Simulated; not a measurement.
## Y2ClO2F (built on the sites of a database entry of YOF): phonon inputs changed

Aim: a phonon run on Y2ClO2F (built on the sites of a database entry of YOF) at the usual settings, then tests of other inputs against it.

Method: DFT PBEsol, scalar-relativistic, plane waves, PAW.

The structure was built from a prototype and need not be the compound's stable phase.

**1. The starting structure**

Symmetry: P-4m2, No. 115, tetragonal system. Conventional cell: a = 3.968 Å, b = 3.968 Å, c = 5.839 Å, α = 90.00°, β = 90.00°, γ = 90.00°. Y has 4 O at 2.26 Å and 2 F at 2.71 Å and 2 Cl at 2.71 Å nearest. Nearest to O lie 4 Y at 2.26 Å. O has 4 Y at 2.26 Å nearest. Nearest to F lie 4 Y at 2.71 Å. Nearest to Cl lie 4 Y at 2.71 Å. Farther neighbours and most contacts between anions are not listed.

**2. Linear response at the zone centre**

The cell comes from relaxations at this level that are not shown. The zone centre comes first: it holds the modes that light can see, as far as symmetry allows. The response to a homogeneous field gives the Born charges and the dielectric tensor.

Input file input.yaml:

```yaml
crystal:
  lattice:
    - [3.9678556729, 0.0, 0.0]
    - [0.0, 3.9678556729, 0.0]
    - [0.0, 0.0, 5.8386826923]
  atoms:
    - { symbol: "Y", position: [0.5, 0.0, 0.6847744398] }
    - { symbol: "Y", position: [0.0, 0.5, 0.3152255602] }
    - { symbol: O, position: [0.0, 0.0, 0.5] }
    - { symbol: O, position: [0.5, 0.5, 0.5] }
    - { symbol: F, position: [0.5, 0.5, 0.0] }
    - { symbol: Cl, position: [0.0, 0.0, 0.0] }
kpoints:
  mp_grid: { grid: [6, 6, 4] }
hamiltonian:
  xc: pbesol
scf:
  occupations: { method: fixed }
output:
  eigenvalues: true
phonons:
  method: dfpt
  dielectric: true
  rigid_motions: translations
```

Run with:

```bash
> dft run input.yaml --threads 8 --pin off --max-ram 14336MiB --backend cpu --events-out ev --progress --plain --runs-dir out
```

Numbers of over 12 decimals in the logs are rounded to 6 here.

What it wrote:

```text
Engine: dft, aarch64-unknown-linux-gnu
Pseudopotentials: kind: paw
Pseudopotential: Y, paw, valence charge 11, recommended cutoff 420 eV (normal), Y.paw
Pseudopotential: O, paw, valence charge 6, recommended cutoff 420 eV (normal), O.paw
Pseudopotential: F, paw, valence charge 7, recommended cutoff 420 eV (normal), F.paw
Pseudopotential: Cl, paw, valence charge 7, recommended cutoff 420 eV (normal), Cl.paw
Functional definition: PBEsol
  exchange = pbesol_x
  correlation = pbesol_c
Crystal: 6 atoms, lattice volume = 91.924 Å³
Basis set: ecut = 420 eV, 1803 PW (Γ), exchange–correlation on 54×54×80 points (8 copies of the dense FFT grid, shifted against one another)
Bands: 30, of which v1, the nominal top of the filled ones, is band 24 counted from 1 (23 counted from 0)
Symmetry: 8 space group operations
k-points: 76 of 144 (irreducible under 1 space group operation, time reversal used)
Non-local potential: Y, projectors of the file, l = 0: 3, l = 1: 2, l = 2: 2, l = 3: 1
Non-local potential: O, projectors of the file, l = 0: 2, l = 1: 2, l = 2: 1
Non-local potential: F, projectors of the file, l = 0: 2, l = 1: 2, l = 2: 1
Non-local potential: Cl, projectors of the file, l = 0: 2, l = 1: 2, l = 2: 2
PAW form: soft (Blöchl's): semilocal exchange-correlation on the pseudo side does not see the compensation charge
PAW frozen core: Y, regenerated for the run's functional, and the local potential with it (the file was generated under x = pbe(κ = 0.804, μ = 0.219515), c = pbe(β = 0.066725))
PAW frozen core: O, regenerated for the run's functional, and the local potential with it (the file was generated under x = pbe(κ = 0.804, μ = 0.219515), c = pbe(β = 0.066725))
PAW frozen core: F, regenerated for the run's functional, and the local potential with it (the file was generated under x = pbe(κ = 0.804, μ = 0.219515), c = pbe(β = 0.066725))
PAW frozen core: Cl, regenerated for the run's functional, and the local potential with it (the file was generated under x = pbe(κ = 0.804, μ = 0.219515), c = pbe(β = 0.066725))
PAW one-centre angular grid: Y, 590 points (default); XC on 64 Gauss nodes
PAW one-centre angular grid: O, 110 points (default); XC on 64 Gauss nodes
PAW one-centre angular grid: F, 110 points (default); XC on 64 Gauss nodes
PAW one-centre angular grid: Cl, 110 points (default); XC on 64 Gauss nodes
Initial density: superposition of atomic densities (neutral atoms: chi_scale 0, normalization atom), corrected by the library's trained network
Initial wavefunctions: pseudopotential atomic-orbital guess
Functional: x = pbesol(κ = 0.804, μ = 0.123457), c = pbesol(β = 0.046)
SCF iter   1: F=—  HF=-10585.642166 eV  |F-HF|=—  |Δ(HF+E_count)|=         —  Δρ=1.41e-2  dr2=1.54e-1  ethr=1.77e-3  ⟨swp⟩=5.0  Hψ=8303  notcnv=0  defer=295
preconditioner: auto → Resta (q_TF=auto, 2.448 Å⁻¹)  ε∞=3.7  [insulator: Δε(μ)=4.863 eV  Ē_g=15.677 eV  n_scr=20 (ndim 8)  ℏωp=25.7 eV  f_vac=0.050  ε∞_Penn≈3.7]
SCF iter   2: F=—  HF=-10585.606507 eV  |F-HF|=—  |Δ(HF+E_count)|=   3.57e-2  Δρ=4.45e-3  dr2=1.24e-2  ethr=3.22e-4  ⟨swp⟩=2.0  Hψ=4185  notcnv=0  defer=297
SCF iter   3: F=—  HF=-10585.604106 eV  |F-HF|=—  |Δ(HF+E_count)|=   2.40e-3  Δρ=1.31e-3  dr2=1.47e-3  ethr=2.58e-5  ⟨swp⟩=2.0  Hψ=3472  notcnv=0  defer=303
SCF iter   4: F=—  HF=-10585.604226 eV  |F-HF|=—  |Δ(HF+E_count)|=   1.20e-4  Δρ=4.08e-4  dr2=1.37e-4  ethr=3.07e-6  ⟨swp⟩=2.0  Hψ=3319  notcnv=0  defer=304
SCF iter   5: F=—  HF=-10585.604268 eV  |F-HF|=—  |Δ(HF+E_count)|=   4.28e-5  Δρ=2.36e-4  dr2=4.29e-5  ethr=2.86e-7  ⟨swp⟩=2.0  Hψ=3848  notcnv=0  defer=119
SCF iter   6: F=—  HF=-10585.604270 eV  |F-HF|=—  |Δ(HF+E_count)|=   2.02e-6  Δρ=5.69e-5  dr2=2.72e-6  ethr=8.94e-8  ⟨swp⟩=2.0  Hψ=3277  notcnv=0  defer=98
SCF iter   7: F=—  HF=-10585.604274 eV  |F-HF|=—  |Δ(HF+E_count)|=   3.55e-6  Δρ=3.49e-5  dr2=9.47e-7  ethr=5.67e-9  ⟨swp⟩=2.0  Hψ=3303  notcnv=0  defer=99
SCF iter   8: F=—  HF=-10585.604274 eV  |F-HF|=—  |Δ(HF+E_count)|=   4.09e-8  Δρ=1.02e-5  dr2=8.20e-8  ethr=1.97e-9  ⟨swp⟩=2.0  Hψ=3297  notcnv=0  defer=99
SCF iter   9: F=—  HF=-10585.604274 eV  |F-HF|=—  |Δ(HF+E_count)|=   6.01e-8  Δρ=2.30e-6  dr2=5.33e-9  ethr=1.71e-10  ⟨swp⟩=2.0  Hψ=3089  notcnv=0  defer=99
SCF iter  10: F=—  HF=-10585.604274 eV  |F-HF|=—  |Δ(HF+E_count)|=   8.44e-9  Δρ=4.96e-7  dr2=2.56e-10  ethr=1.11e-11  ⟨swp⟩=2.7  Hψ=4147  notcnv=0  defer=99
SCF iter  11: F=-10585.604274 eV  HF=-10585.604274 eV  |F-HF|=2.18e-11  |Δ(HF+E_count)|=  2.73e-10  Δρ=2.14e-7  dr2=3.34e-11  ethr=1.00e-12  ⟨swp⟩=12.8  Hψ=13103  notcnv=0
SCF 1 converged in 11 iterations: F = -10585.604274 eV  dr2 = 3.34e-11
  greatest PAW one-centre occupation: 0.993 electrons in one spin orbital (limit 2), on the Y atom at site 1 (counted from 0), in its partial waves of l = 0
DFPT response loops at Γ: preconditioner auto → none (the input reference at scf.mixing.eps_inf says where Resta's filter doesn't serve); β = 0.50; Broyden in place of MSR1
── the response to a field inside a basis, on 6×6×4 k-points: an SCF that follows is theirs, and a resumed run solves both again ──
Bands: 25, of which v1, the nominal top of the filled ones, is band 24 counted from 1 (23 counted from 0)
k-points: 12 of 144 (time reversal used)
Initial density: handed on by an earlier stage of this run
Initial wavefunctions: pseudopotential atomic-orbital guess (no wavefunctions were taken with the density)
Eigensolver: Dense (12 Hₖ)
SCF iter   1: F=—  HF=-10585.593897 eV  |F-HF|=—  |Δ(HF+E_count)|=         —  Δρ=4.52e-4  dr2=3.82e-5  ethr=1.00e-1
preconditioner: auto → Resta (q_TF=auto, 2.448 Å⁻¹)  ε∞=4.0  [insulator: Δε(μ)=5.101 eV  Ē_g=14.793 eV  n_scr=20 (ndim 8)  ℏωp=25.7 eV  f_vac=0.045  ε∞_Penn≈4.0]
SCF iter   2: F=—  HF=-10585.593892 eV  |F-HF|=—  |Δ(HF+E_count)|=   4.55e-6  Δρ=1.83e-4  dr2=1.25e-5  ethr=7.97e-8
SCF iter   3: F=—  HF=-10585.593892 eV  |F-HF|=—  |Δ(HF+E_count)|=   1.27e-7  Δρ=9.34e-5  dr2=1.52e-6  ethr=2.61e-8
SCF iter   4: F=-10585.593893 eV  HF=-10585.593893 eV  |F-HF|=1.86e-8  |Δ(HF+E_count)|=   2.08e-7  Δρ=7.75e-6  dr2=3.64e-8  ethr=3.16e-9
SCF 1 converged in 4 iterations: F = -10585.593893 eV  dr2 = 3.64e-8
DFPT response loops at Γ: mixed as the last ones told, above
SCF converged after 11 iterations
Free energy (F): -10585.604274 eV
Harris-Foulkes:  -10585.604274 eV  (|F-HF|=2.18e-11)
Internal energy: -10585.604274 eV  (E = F + TS)
E sigma→0 (E₀):  -10585.604274 eV
Fermi energy:    7.264743 eV
--- Per-component energies (eV) ---
  E_band       = -217.556653
  E_kinetic    = 1332.059171
  E_local      = -2588.871431  (includes V_loc(G=0)·N_el)
  E_nonlocal   = 301.343118
  E_hartree    = 897.043277
  E_xc         = -678.936990
  E_vxc        = -813.013666  (∫ρ·V_xc dr)
  E_paw        = -6686.632436  (= ΣΔE_a)
  E_vpaw       = -243.167261  (= ΣTr[D̂ρ^β])
  E_aug_tail   = 0.006998  (compensation charges beyond the density's cutoff)
  E_ewald      = -3162.104977
  E_core_change = 0.488996  (= ΣΔE_core)
  E_smearing   = -0.000000  (= −TS)
  E_closure    = -0.000000  (closes the sum)
  Σ components = -10585.604274   (vs F -10585.604274, Δ=0.00e0)
--- Band table (eV; the first three rows and the last of 76) ---
  k-point 0: bands = [... 20 lower, 6.6769, 7.0269, 7.0269, 7.2400, 12.6616, 12.6931, 12.7916, 13.2012, ... 2 higher]
  k-point 1: bands = [... 20 lower, 6.7525, 6.7525, 7.1049, 7.1049, 12.7362, 12.7492, 13.1985, 13.7081, ... 2 higher]
  k-point 2: bands = [... 20 lower, 6.8049, 6.8049, 7.1906, 7.1906, 12.8556, 12.8583, 13.6007, 14.2397, ... 2 higher]
  k-point 75: bands = [... 20 lower, 6.5896, 6.6630, 7.1645, 7.1645, 12.3991, 12.3991, 13.2944, 14.5126, ... 2 higher]
--- Phonons (Γ-DFPT): 11 representative perturbations + reference, on 76 of 144 k-points (Σ response iterations 33) ---
  k mesh reduced under 1 symmetry operation, with k and −k counted as one. Each operation leaves every solved perturbation unchanged. A smaller set is not considered because the run solves the response to a homogeneous field
  ASR residual: 2.470e-4 → 0.000e0 eV/Å²; symmetrization residual: 1.099e-5 eV/Å²
  ASR residual per site (eV/Å²): 7.28e-5 7.28e-5 1.84e-4 2.47e-4 1.33e-4 4.11e-6
  Γ frequencies (cm⁻¹): -131.29 0.00 0.00 0.00 34.66 34.66 184.60 184.60 251.86 263.49 280.63 280.63 332.03 332.03 370.07 476.32 482.55 482.55
  ε∞ (high-frequency dielectric tensor):
        3.918010     0.000000    -0.000000
        0.000000     3.918010     0.000000
       -0.000000     0.000000     3.694671
  softest optical mode at Γ: -131.29 cm⁻¹; the repairs (sum rule, projections) moved no ω² at Γ by more than (2.75 cm⁻¹)²
  Born effective charges Z* (e; rows j = field, columns β = displacement):
    site 0:
         4.15266    0.00000    0.00000
         0.00000    3.72872    0.00000
         0.00000    0.00000    3.37495
    site 1:
         3.72872    0.00000    0.00000
         0.00000    4.15266    0.00000
         0.00000    0.00000    3.37495
    site 2:
        -2.70499    0.00000   -0.00000
         0.00000   -2.70499    0.00000
        -0.00000    0.00000   -2.13483
    site 3:
        -2.70142    0.00000   -0.00000
         0.00000   -2.70142    0.00000
        -0.00000    0.00000   -1.67877
    site 4:
        -1.48443    0.00000    0.00000
         0.00000   -1.48443    0.00000
        -0.00000    0.00000   -1.42397
    site 5:
        -0.99054    0.00000   -0.00000
         0.00000   -0.99054    0.00000
        -0.00000    0.00000   -1.51234
  Z* charge neutrality: 2.884e-3 e pre-enforcement
  solved inside a basis spanned on kpoints, on 6×6×4 k-points, its susceptibility summed on 10×10×6: ε∞ is read to err by 1.0e-2, Z* by 1.7e-2 e (field_mesh: kpoints solves on kpoints); Z* is corrected for what the basis lacks
  optical modes at Γ without the LO–TO term, one row a degenerate level:
      ω (cm⁻¹)  modes    IR ((D/Å)²/amu)
       -131.29      1             3.1588
         34.66      2             5.4599
        184.60      2             2.3268
        251.86      1             8.5671
        263.49      1             0.0000
        280.63      2             1.4863
        332.03      2            55.6694
        370.07      1             0.0955
        476.32      1             8.6769
        482.55      2             0.0011
  optical modes at Γ + LO–TO along q̂ = [1.0000, 0.0000, 0.0000]:
      ω (cm⁻¹)  modes    IR ((D/Å)²/amu)
       -131.29      1             3.1588
         34.66      1             2.7299
         82.24      1             0.3082
        184.60      1             1.1634
        190.97      1             0.1351
        251.86      1             8.5671
        263.49      1             0.0000
        280.63      1             0.7432
        281.93      1             0.0202
[...]
optical modes at Γ + LO–TO along q̂ = [0.0000, 1.0000, 0.0000]:
      ω (cm⁻¹)  modes    IR ((D/Å)²/amu)
[...]
482.55      1             0.0005
        542.09      1            32.0059
  optical modes at Γ + LO–TO along q̂ = [0.0000, 0.0000, 1.0000]:
      ω (cm⁻¹)  modes    IR ((D/Å)²/amu)
        -85.48      1             0.7480
         34.66      2             5.4599
        184.60      2             2.3268
        263.49      1             0.0000
        280.63      2             1.4863
        323.65      1             4.2941
        332.03      2            55.6694
        371.14      1             0.1626
        482.55      2             0.0011
        550.97      1            15.2935
```

Run time: 44 s. Hardware: 8 threads of Arm Neoverse V2, shared host; peak memory 1.2 GiB; 5.2 min of CPU time.

Reading the cycles: dr2 is the Hartree energy of the density residual (eV), the measure of convergence; HF is the Harris–Foulkes estimate of the energy, which meets the free energy F at convergence.

This step gave:

| Quantity | Value |
| --- | --- |
| gap on the k-mesh | 5.030 eV |
| volume per atom | 15.32 Å³ |
| sum-rule residual before enforcement | 2.47e-4 eV/Å² |
| miss of the charge sum rule | 0.002884 e |
| estimated error of the dielectric tensor | 0.01048 |
| estimated error of the Born charges | 0.01700 e |
| point group | -42m |
| highest optical mode at the zone centre (no LO-TO term) | 482.6 cm⁻¹ |
| lowest optical zone-centre mode | -131.3 cm⁻¹ |
| mean high-frequency dielectric constant | 3.844 |
| largest Born charge (third of the trace) | 3.752 e |
| top of the zone-centre spectrum with the field | 551.0 cm⁻¹ |

Without the LO-TO term. Patterns of degenerate modes are one choice out of their space. The modes at Γ (shares of kinetic energy by element, %) (negative means imaginary):

```csv
mode,frequency (cm⁻¹),symmetry,Y %,O %,F %,Cl %
1,-131.3,B2,5,8,81,6
2,0.0,acoustic,67,12,7,13
3,0.0,acoustic,67,12,7,13
4,0.0,acoustic,67,12,7,13
5,34.7,E,40,2,34,24
6,34.7,E,40,2,34,24
7,184.6,E,75,1,17,7
8,184.6,E,75,1,17,7
9,251.9,B2,22,14,4,60
10,263.5,A1,100,0,0,0
11,280.6,E,1,2,42,55
12,280.6,E,1,2,42,55
13,332.0,E,16,83,0,0
14,332.0,E,16,83,0,0
15,370.1,B2,2,80,4,14
16,476.3,B2,5,86,4,6
17,482.6,E,0,100,0,0
18,482.6,E,0,100,0,0
```

Displacements in mode 1 (-131.3 cm⁻¹), the largest set to 1:
```
Y1   0.00  0.00 -0.08
Y2   0.00  0.00 -0.08
O3   0.00  0.00 -0.16
O4   0.00  0.00  0.30
F5   0.00  0.00  1.00
Cl6  0.00  0.00 -0.20
```

Displacements in mode 16 (476.3 cm⁻¹), the largest set to 1:
```
Y1   0.00  0.00 -0.10
Y2   0.00  0.00 -0.10
O3   0.00  0.00  1.00
O4   0.00  0.00  0.93
F5   0.00  0.00 -0.26
Cl6  0.00  0.00 -0.24
```

Before it was imposed, the acoustic sum rule was missed by 2.5e-4 eV/Å² and the charge sum rule by 0.0029 e. Small misses are needed for a sound result but don't prove that mesh and cutoff are converged. The lowest optical mode is imaginary, 131.3i cm⁻¹, so the energy falls along it.

[end of part 1 of 2]

[Logs are printed without paths, hosts, clocks, repeated set-up lines and the standing remarks that a program may print on its own settings, such as how far it seeks lower states.]

[Hosts, paths, dates, database ids (printed as entryN), source tags and the programs' standing remarks are cut or masked in the printed files.]
